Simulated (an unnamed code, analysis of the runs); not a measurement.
# Scatterers in a linear Fe chain, part 2 of 3

Aim: how strongly do single defects scatter electrons in this chain?

unnamed code; DFT PBE, plane waves, PAW; relaxation of a chain's period (the session's first sound run).

So far, conductance of the junction (G₀): step 5 (transmission, 14 atoms, defect S set into the chain) 0.628.

In doubt: warnings of the run leave room for a lower electronic state, so energies may not be the lowest and differences between runs may mislead.

## (6) Landauer integrals, 14 atoms

This step: Landauer integrals over the computed T(E), interpolated linearly between its energies (analysis of the runs above).

Conductance and thermopower are moments of T(E) over the thermal window; sliding the window along E stands for a gate that leaves T(E) rigid.

Numbers from this step:

* conductance at 300 K, interpolated from T(E): 0.6299 G₀
* thermopower at 300 K: 19.06 μV/K
* Lorenz number over L0: 1.016
* spin polarisation of the transmission: -36.22 %

T(E) held rigid; rough near sharp steps of T(E). Conductance at 300 K against shift of the leads' level:

shift of the leads' level (eV), conductance at 300 K (G₀) and a bar from the least value:
```
     -1.6       0.85 ############
     -1.4       0.93 ##############
     -1.2       0.98 ################
     -1.0       0.84 ############
     -0.8       1.46 ##############################
     -0.6       1.31 ##########################
     -0.4       1.44 #############################
     -0.2       0.90 #############
      0.0       0.63 ######
      0.2       0.44 
      0.4       0.53 ###
      0.6       0.85 ############
      0.8       1.28 #########################
      1.0       1.38 ############################
      1.2       1.38 ############################
      1.4       1.33 ##########################
      1.6       1.15 #####################
```

T(E) held rigid; rough near sharp steps of T(E). Table of thermopower at 300 K by shift of the leads' level:

shift of the leads' level (eV), thermopower at 300 K (μV/K) and a bar from the least value:
```
    -1.65       16.0 ##########################
    -1.55       -6.1 ############
    -1.40       -2.2 ##############
    -1.30       -3.2 ##############
    -1.20        6.7 ####################
    -1.10       10.0 ######################
    -0.95      -24.4 
    -0.85      -15.7 ######
    -0.75        2.9 ##################
    -0.65        5.1 ###################
    -0.50       -6.5 ############
    -0.40        7.2 #####################
    -0.30       21.6 ##############################
    -0.15        8.2 #####################
    -0.05       17.6 ###########################
     0.05       16.9 ###########################
     0.15        8.5 #####################
     0.30       -6.5 ############
     0.40      -11.7 ########
     0.50      -18.8 ####
     0.65      -17.8 ####
     0.75      -11.9 ########
     0.85       -4.5 #############
     0.95       -1.2 ###############
     1.10        0.4 ################
     1.20       -0.4 ################
     1.30        0.6 ################
     1.40        5.5 ###################
     1.55        4.2 ###################
     1.65        0.9 ################
```

The two levels move by half the bias each and T(E) is held rigid. Current from the zero-bias T(E) against bias:

```csv
bias (V),current from the zero-bias T(E) (μA)
0.000,0
0.100,4.91
0.200,9.92
0.300,14.9
0.400,20.0
0.500,25.4
0.600,31.2
0.700,37.8
0.800,45.1
0.900,52.9
1.000,60.7
1.100,68.7
1.200,76.8
1.300,85.5
1.400,94.7
1.500,105
1.600,115
1.700,126
1.800,136
1.900,145
2.000,154
```

By hand, Mott's formula: S = −(π²k²T/3e) d ln T/dE, and π²k²T/3e = 7.33 μV/K × eV at 300 K. The computed T is 1.57 at -0.075 eV and 1.18 at +0.065 eV (both spins added), so d ln T/dE ≈ -2.07 per eV and S ≈ 15.2 μV/K, against 19.1 from the integrals.

The thermopower is 19.1 μV/K. The Lorenz ratio is 1.02, where the Wiedemann-Franz law gives 1. Moving the level by up to 0.1 eV either way gives 12 to 19 μV/K.

## (7) Relaxing the junction, 15 atoms, defect NO placed at the side, top site

This step: DFT PBE, plane waves, PAW; relaxation of a junction in a chain, ends held (unnamed code).

System of this step: linear Fe chain, NO placed at the side, top site. The cell holds 15 atoms: 13 Fe, 1 N and 1 O. Cell: a = 7.500 Å, b = 7.500 Å, c = 29.457 Å, α = 90.0°, β = 90.0°, γ = 90.0°. Regions: held atoms, 7 atoms (7 Fe); free atoms, 8 atoms (6 Fe, 1 N and 1 O). Vacuum lies along a and b. The structure's axis is c.

8 atoms at the defect are free to relax, while 7 stay where the perfect chain has them, so that the ends still repeat as a lead.

input.yaml reads:

```yaml
crystal:
  lattice:
    - [7.5, 0.0, 0.0]
    - [0.0, 7.5, 0.0]
    - [0.0, 0.0, 29.457349149]
  atoms:
    - { symbol: Fe, position: [0.5, 0.5, 0.0], spin: 2.95 }
    - { symbol: Fe, position: [0.5, 0.5, 0.076923077], spin: 2.95 }
    - { symbol: Fe, position: [0.5, 0.5, 0.153846154], spin: 2.95 }
    - { symbol: Fe, position: [0.5, 0.5, 0.230769231], spin: 2.95 }
    - { symbol: Fe, position: [0.5, 0.5, 0.307692308], spin: 2.95 }
    - { symbol: Fe, position: [0.5, 0.5, 0.384615385], spin: 2.95 }
    - { symbol: Fe, position: [0.5, 0.5, 0.461538462], spin: 2.95 }
    - { symbol: Fe, position: [0.5, 0.5, 0.538461538], spin: 2.95 }
    - { symbol: Fe, position: [0.5, 0.5, 0.615384615], spin: 2.95 }
    - { symbol: Fe, position: [0.5, 0.5, 0.692307692], spin: 2.95 }
    - { symbol: Fe, position: [0.5, 0.5, 0.769230769], spin: 2.95 }
    - { symbol: Fe, position: [0.5, 0.5, 0.846153846], spin: 2.95 }
    - { symbol: Fe, position: [0.5, 0.5, 0.923076923], spin: 2.95 }
    - { symbol: "N", position: [0.5, 0.762546667, 0.461538462], spin: 0.3 }
    - { symbol: O, position: [0.5, 0.918546667, 0.478512155], spin: 0.3 }
magnetization:
  spin_polarized: true
kpoints:
  mp_grid: { grid: [1, 1, 3] }
scf:
  occupations: { method: fermi_dirac, width: 0.05 }
hamiltonian:
  xc: pbe
relax:
  constraints: [{ sites: [0, 1, 2, 3, 10, 11, 12] }]
  f_tol: 0.03
  max_steps: 40
```

Launch:

```sh
$ dft run input.yaml --threads 4 --pin off --max-ram 8192MiB --backend cpu --events-out ev --progress --plain --runs-dir out
```

The job ended after 41 min (4 threads of Arm Neoverse V2, shared host; peak memory 5.1 GiB).

The run was cut off at its time limit.

The program's message: “Error: SIGTERM received: cancelled by the caller after 61 completed SCF iterations”

## (8) Relaxing the junction, 13 atoms, defect one Fe replaced by Os

System of this step: linear Fe chain, one Fe replaced by Os. The cell holds 13 atoms: 12 Fe and 1 Os. Cell: a = 7.500 Å, b = 7.500 Å, c = 29.673 Å, α = 90.0°, β = 90.0°, γ = 90.0°. Regions: held atoms, 7 atoms (7 Fe); free atoms, 6 atoms (5 Fe and 1 Os). Vacuum lies along a and b. The structure's axis is c.

6 atoms at the defect are free to relax, while 7 stay where the perfect chain has them, so that the ends still repeat as a lead.

input.yaml reads:

```yaml
crystal:
  lattice:
    - [7.5, 0.0, 0.0]
    - [0.0, 7.5, 0.0]
    - [0.0, 0.0, 29.673349149]
  atoms:
    - { symbol: Fe, position: [0.5, 0.5, 0.0], spin: 2.95 }
    - { symbol: Fe, position: [0.5, 0.5, 0.076363134], spin: 2.95 }
    - { symbol: Fe, position: [0.5, 0.5, 0.152726268], spin: 2.95 }
    - { symbol: Fe, position: [0.5, 0.5, 0.229089402], spin: 2.95 }
    - { symbol: Fe, position: [0.5, 0.5, 0.305452536], spin: 2.95 }
    - { symbol: Fe, position: [0.5, 0.5, 0.38181567], spin: 2.95 }
    - { symbol: Os, position: [0.5, 0.5, 0.461818433], spin: 1.5 }
    - { symbol: Fe, position: [0.5, 0.5, 0.541821197], spin: 2.95 }
    - { symbol: Fe, position: [0.5, 0.5, 0.61818433], spin: 2.95 }
    - { symbol: Fe, position: [0.5, 0.5, 0.694547464], spin: 2.95 }
    - { symbol: Fe, position: [0.5, 0.5, 0.770910598], spin: 2.95 }
    - { symbol: Fe, position: [0.5, 0.5, 0.847273732], spin: 2.95 }
    - { symbol: Fe, position: [0.5, 0.5, 0.923636866], spin: 2.95 }
magnetization:
  spin_polarized: true
kpoints:
  mp_grid: { grid: [1, 1, 3] }
scf:
  occupations: { method: fermi_dirac, width: 0.05 }
hamiltonian:
  xc: pbe
relax:
  constraints: [{ sites: [0, 1, 2, 3, 10, 11, 12] }]
  f_tol: 0.03
  max_steps: 40
```

The job ended after 8.2 min (4 threads; peak memory 3.8 GiB).

Relaxation path:

```csv
step,energy less that of the first step (eV),largest force component (eV/Å)
1,0.0000,0.5217
2,-0.0181,0.2510
3,-0.0251,0.1032
4,-0.0320,0.1155
5,-0.0209,0.4198
6,-0.0361,0.1611
7,-0.0049,0.9469
8,-0.0513,0.3083
9,-0.0580,0.2450
10,-0.0606,0.4737
11,-0.0732,0.0324
12,-0.0733,0.0317
13,-0.0734,0.0021
```

Relaxation steps 5, 7 were tried and not accepted.

The atoms that moved most (Å):

```csv
atom,dx,dy,dz,length
Fe8,0.000,0.000,-0.134,0.134
Fe10,0.000,0.000,-0.093,0.093
Fe5,0.000,0.000,0.060,0.060
Fe9,0.000,0.000,0.057,0.057
Fe6,0.000,0.000,-0.046,0.046
Os7,0.000,0.000,0.025,0.025
```

This step gave:

- energy at zero smearing: -65106.3333 eV
- total moment: 42.81 μB
- absolute moment: 43.15 μB

Site moment by atom:

```csv
atom,site moment (μB)
Fe1,2.98
Fe2,2.94
Fe3,2.98
Fe4,2.97
Fe5,2.92
Fe6,2.96
Os7,1.72
Fe8,3.01
Fe9,2.89
Fe10,2.87
Fe11,2.97
Fe12,2.98
Fe13,2.94
```

The largest force component on a free atom ends at 0.002 eV/Å, under the limit of 0.03. Os ends nearest to Fe at 2.22 Å and Fe at 2.45 Å; its sphere holds +1.72 μB.

## (9) The open system, 13 atoms, defect one Fe replaced by Os

This step: DFT PBE, plane waves, PAW; transmission of a junction in a chain (unnamed code).

The transmission is computed for this geometry in the same way.

input.yaml reads:

```yaml
crystal:
  lattice:
    - [7.5, 0.0, 0.0]
    - [0.0, 7.5, 0.0]
    - [0.0, 0.0, 29.673349149]
  atoms:
    - { symbol: Fe, position: [0.5, 0.5, 1.0e-10], spin: 2.95 }
    - { symbol: Fe, position: [0.5, 0.5, 0.0763631341], spin: 2.95 }
    - { symbol: Fe, position: [0.5, 0.5, 0.1527262681], spin: 2.95 }
    - { symbol: Fe, position: [0.5, 0.5, 0.2290894021], spin: 2.95 }
    - { symbol: Fe, position: [0.5, 0.5, 0.3074907543], spin: 2.92 }
    - { symbol: Fe, position: [0.5, 0.5, 0.3802541851], spin: 2.96 }
    - { symbol: Os, position: [0.5, 0.5, 0.4626521641], spin: 1.72 }
    - { symbol: Fe, position: [0.5, 0.5, 0.5373072379], spin: 3.01 }
    - { symbol: Fe, position: [0.5, 0.5, 0.6200896855], spin: 2.89 }
    - { symbol: Fe, position: [0.5, 0.5, 0.6914186184], spin: 2.87 }
    - { symbol: Fe, position: [0.5, 0.5, 0.7709105981], spin: 2.95 }
    - { symbol: Fe, position: [0.5, 0.5, 0.8472737321], spin: 2.95 }
    - { symbol: Fe, position: [0.5, 0.5, 0.9236368661], spin: 2.95 }
magnetization:
  spin_polarized: true
kpoints:
  mp_grid: { grid: [1, 1, 5] }
scf:
  occupations: { method: fermi_dirac, width: 0.05 }
hamiltonian:
  xc: pbe
output:
  transmission:
    e_range: [-2, 2]
    de: 0.035
    kmesh: [1, 1]
    reduced_basis: true
    leads: [[12, 0]]
  dos: { projected: true, e_range: [-4, 3] }
  write_potential: true
  write_density: true
  volumetric_format: npy
```

Wall time 2.8 min (4 threads); peak memory 5 GiB; 11 min of CPU time.

Numbers from this step:

```
energy at zero smearing                                       : -65106.3237 eV
total moment                                                  : 43.13 μB
absolute moment                                               : 43.42 μB
transmission at the energy nearest the Fermi level, spin up   : 0.9656
transmission at the energy nearest the Fermi level, spin down : 1.980
step of the lead's Hamiltonian                                : 28.7 meV
conductance of the junction                                   : 1.495 G₀
```

Table of transmission by energy, zero at the Fermi level:

```csv
energy (eV),spin up,spin down
-2.000,1.41,0.728
-1.790,1.59,0.717
-1.615,1.96,0.709
-1.440,2.20,0.709
-1.405,2.15,0.711
-1.195,1.64,0.812
-1.125,1.81,1.38
-0.985,0.868,1.78
-0.810,0.815,1.53
-0.600,0.991,1.62
-0.390,0.974,1.82
-0.215,0.968,1.60
-0.075,0.966,2.27
-0.005,0.966,1.98
0.205,0.966,1.35
0.415,0.967,3.03
0.590,0.969,3.41
0.800,0.972,3.58
1.010,0.975,4.16
1.185,0.977,3.78
1.395,0.989,3.61
1.605,1.99,3.82
1.815,2.70,2.24
```

The open channels of the lead by energy, zero at the Fermi level:

```csv
energy (eV),spin up,spin down
-2.00,4,1
-1.90,4,1
-1.79,4,1
-1.69,4,1
-1.58,4,1
-1.48,4,1
-1.37,4,1
-1.23,4,3
-1.12,3,3
-1.02,1,3
-0.92,1,3
-0.81,1,3
-0.70,1,4
-0.60,1,4
-0.49,1,4
-0.39,1,4
-0.28,1,4
-0.18,1,5
-0.07,1,5
-0.01,1,5
0.07,1,5
0.17,1,5
0.28,1,6
0.38,1,6
0.48,1,6
0.59,1,6
0.69,1,5
0.80,1,5
0.91,1,5
1.01,1,5
1.11,1,4
1.22,1,4
1.36,1,4
1.47,3,4
1.57,3,4
1.68,3,4
1.78,3,3
1.89,3,1
1.99,3,3
```

Projected DOS an atom over height of the atomic layer and energy from the Fermi level. Layers: Fe Fe Fe Fe Fe Fe Os Fe Fe Fe Fe Fe Fe (hydrogen named only where alone); broadened by a Gaussian of 0.15 eV, since few k-points sample the long cell.

Ten even steps from '_' (0.19 states/eV) to '@' (5.71 states/eV), each cell a mean:
```
..............::..........
::::::..::::::--::--..::::
--------------------------
--++--======--====--==--==
======++--==::--==--++====
==::==------::::--::--==::
::--::--::--::::::::------
::::::::::::==::::::::::::
::::::..::--##--::::::::..
::::::::::::--::----::::--
======--::..::__--++======
::::------..%%..----::::--
........--::@@--::....::::
..::....::..::............
::..::..::..__..::..::::..
------==::::..::--====----
++++++++++==..++==++==++++
********++**__****++******
++++****++**__++++++##**++
==--------==..------------
..........::::--....__..__
__________________________
```
Columns: height of the atomic layer (Å) from 3.0e-9 to 27.4 (not evenly spaced); rows upwards: energy from the Fermi level (eV) from -3.98 to 1.47.

The conductance is 1.49 G₀, with 1 spin-up and 5 spin-down channels open in the lead. The lead's Hamiltonian steps by 28.7 meV, which the program calls too much for a lead. The largest term of the program's error estimate is 16 %.

## (10) Conductance and thermopower from T(E), 13 atoms

This step: Landauer integrals over the computed T(E), interpolated linearly between its energies (analysis of the runs above).

Numbers from this step:

```yaml
conductance_at_300_k_interpolated_from_t_e: 1.493 G₀
thermopower_at_300_k: 0.5380 μV/K
lorenz_number_over_l0: 0.9573
spin_polarisation_of_the_transmission: -34.92 %
```

T(E) held rigid; rough near sharp steps of T(E). Table of conductance at 300 K by shift of the leads' level:

shift of the leads' level (eV), conductance at 300 K (G₀) and a bar from the least value:
```
     -1.6       1.34 ###
     -1.4       1.40 ####
     -1.2       1.24 #
     -1.0       1.33 ##
     -0.8       1.19 
     -0.6       1.31 ##
     -0.4       1.41 ####
     -0.2       1.29 ##
      0.0       1.49 #####
      0.2       1.21 
      0.4       1.98 ##############
      0.6       2.18 ##################
      0.8       2.29 ####################
      1.0       2.53 ########################
      1.2       2.37 #####################
      1.4       2.36 #####################
      1.6       2.87 ##############################
```

T(E) held rigid; rough near sharp steps of T(E). Table of thermopower at 300 K by shift of the leads' level:

```csv
shift of the leads' level (eV),thermopower at 300 K (μV/K)
-1.6,-4.04
-1.4,5.07
-1.2,-5.98
-1.0,2.05
-0.8,6.74
-0.6,-14.8
-0.4,4.35
-0.2,-0.194
0.0,0.538
0.2,-9.14
0.4,-6.55
0.6,1.79
0.8,-4.10
1.0,1.40
1.2,0.255
1.4,-4.29
1.6,-4.90
```

The two levels move by half the bias each and T(E) is held rigid. Current from the zero-bias T(E) against bias:

```csv
bias (V),current from the zero-bias T(E) (μA)
0.000,0
0.100,11.5
0.200,22.6
0.300,32.8
0.400,42.5
0.500,52.4
0.600,63.3
0.700,75.4
0.800,88.2
0.900,102
1.000,115
1.100,129
1.200,143
1.300,157
1.400,169
1.500,182
1.600,195
1.700,209
1.800,223
1.900,238
2.000,253
```

The thermopower is 0.538 μV/K. The Lorenz ratio is 0.96, where the Wiedemann-Franz law gives 1. Moving the level by up to 0.1 eV either way gives -10.0 to 15 μV/K.

[end of part 2 of 3]

[Logs are printed without paths, hosts, clocks, repeated set-up lines and the standing remarks that a program may print on its own settings, such as how far it seeks lower states.]

[Hosts, paths, dates, database ids (printed as entryN), source tags and the programs' standing remarks are cut or masked in the printed files.]
